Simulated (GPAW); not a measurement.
## Na chain with one Ti atom in line: current against bias, fitted and tested on a withheld row

System: Na chain with one Ti atom in line, 12 Na and 1 Ti in the cell. Cell as run: a = 9.000, b = 9.000, c = 41.790 Å, angles 90.0, 90.0, 90.0°, 13 atoms. From the study “Ballistic transport through a Na chain with one Ti atom in line, cheap and dear”.

Method: GPAW LCAO, PAW setups; Landauer transmission from Green's functions with principal layers (ASE), zero bias; GPAW LCAO, PAW setups; Landauer transmission from Green's functions with principal layers (ASE), zero bias (GPAW 26.7.0). Settings shared by all rows: DZP basis, PBE, grid spacing 0.2 Å, smearing width 0.1 eV, energies (-3, 3, 0.075) eV, broadening 0.0001 eV, 1×1×2 SCF mesh, 9 k-points along the leads, period 13.2 Å, temperature 200 K. The geometry was built from estimated bond lengths and not relaxed, so the numbers describe this model structure. The run had no spin polarisation, so a magnetic state, which chains and small molecules with open shells often have, wasn't tested. The currents use the zero-bias T(E) throughout, which holds only while the bias is small against the distance to the nearest feature.

Current through one cell, from the zero-bias transmission. not self-consistent under bias; the bias window is split evenly.

The table, with one value held back:

```
bias (V)  current (μA)
     0.1           7.1
     0.2          13.9
     0.5             ?
       1          67.1
     1.5          98.7
       2         120.2
```

**Question.** What current should the row at bias = 0.5 V hold? Fit a suitable law to the other rows.

**Law.** With a transmission fixed at zero bias and a window split evenly, the current is odd in the bias: the first term is the conductance and the next ones follow the change of the transmission across the window. In symbols, I = c1 V + c3 V³ + c5 V⁵, with current in μA.

**Fit.** Least squares on 5 rows gives c1 = 67.343, c3 = 0.66001 and c5 = -0.6169.

```
bias (V)  computed     fit  computed − fit
     0.1       7.1    6.73            0.37
     0.2      13.9   13.47            0.43
       1      67.1   67.39           -0.29
     1.5      98.7   98.56            0.14
       2     120.2  120.23           -0.03
```

In this fit the linear term is a conductance of 0.869 G₀ (G₀ = 77.48 μS).

**Prediction.** At bias = 0.5 V the law predicts 33.73 μA. The computed value is 32.1 μA, 1.63 below the prediction (4.8 % of it). The row lies between fitted rows, so this is an interpolation. The miss is 5.7 times the rms residual of the fit, 0.29.

Run time: 98 s on 1 thread of Arm Neoverse V2, shared host (GPAW, transmission, PBE, LCAO, Na12Ti, 13 atoms, k-mesh 1×1×2, basis dzp, transverse mesh 1×1).

[Logs are printed without paths, hosts, clocks, repeated set-up lines and the standing remarks that a program may print on its own settings, such as how far it seeks lower states.]

[Hosts, paths, dates, database ids (printed as entryN), source tags and the programs' standing remarks are cut or masked in the printed files.]
